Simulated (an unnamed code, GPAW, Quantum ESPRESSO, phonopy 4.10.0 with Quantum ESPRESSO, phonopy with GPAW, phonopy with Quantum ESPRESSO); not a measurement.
## KBe (Pm-3m): converging finite-displacement phonons: from forces to phonons, Quantum ESPRESSO LDA (own cell)

phonopy 4.10.0 with Quantum ESPRESSO 7.5; DFT LDA, plane waves, GBRV ultrasoft pseudopotentials.

The structure was built from a prototype and need not be the compound's stable phase.

The structure is cubic, space group Pm-3m (No. 221). Conventional cell: a = 3.833 Å, b = 3.833 Å, c = 3.833 Å, α = 90.00°, β = 90.00°, γ = 90.00°. Nearest to Be lie 8 K at 3.32 Å. Nearest to K lie 8 Be at 3.32 Å. Farther neighbours are not listed.

Worked out from the results:

| Quantity | Value |
| --- | --- |
| highest optical zone-centre mode (no LO-TO term) | 237.9 cm⁻¹ |
| lowest optical zone-centre mode | 237.9 cm⁻¹ |

No LO-TO term; unit eigenvectors of the mass-weighted matrix. Modes at Γ, with each element's share of the kinetic energy:

| mode | frequency (cm⁻¹) | symmetry | Be % | K % |
| --- | --- | --- | --- | --- |
| 1 | 0.0 | T1u | 19 | 81 |
| 2 | 0.0 | T1u | 19 | 81 |
| 3 | 0.0 | T1u | 19 | 81 |
| 4 | 237.9 | T1u | 81 | 19 |
| 5 | 237.9 | T1u | 81 | 19 |
| 6 | 237.9 | T1u | 81 | 19 |

Displacements in mode 4 (237.9 cm⁻¹), the largest set to 1:
```
Be1  0.00  0.00  1.00
K2   0.00  0.00 -0.23
```

The lowest optical mode at Γ lies at 238 cm⁻¹.

Q: Write an input that reproduces this.

The system, level and task follow from the heading and the kind of results. Meshes, cutoffs and thresholds can't be read from the results; these are the ones that the run used.

phonons.py reads:

```python
import numpy as np
import phonopy

ph = phonopy.load('phonopy_disp.yaml', produce_fc=False, is_nac=False)
f = np.load('forces.npy')
ph.forces = f - f.mean(axis=1, keepdims=True)
ph.produce_force_constants()
ph.symmetrize_force_constants()
ph.run_qpoints([[0, 0, 0]])
print('THz', np.round(ph.qpoints.frequencies[0], 3))
ph.set_irreps([0, 0, 0], degeneracy_tolerance=0.05)
ph.show_irreps()
```

The run is started by

```
python phonons.py
```

Measured cost: 43 s on 4 threads of Arm Neoverse N1, shared host (Quantum ESPRESSO, forces on displaced supercells, LDA, KBe, 2 atoms, k-mesh 10×10×10, supercell 1×1×1).

[Host names and launcher messages were left out of these logs when they were recorded.]

[Logs are printed without paths, hosts, clocks, repeated set-up lines and the standing remarks that a program may print on its own settings, such as how far it seeks lower states.]

[Hosts, paths, dates, database ids (printed as entryN), source tags and the programs' standing remarks are cut or masked in the printed files.]
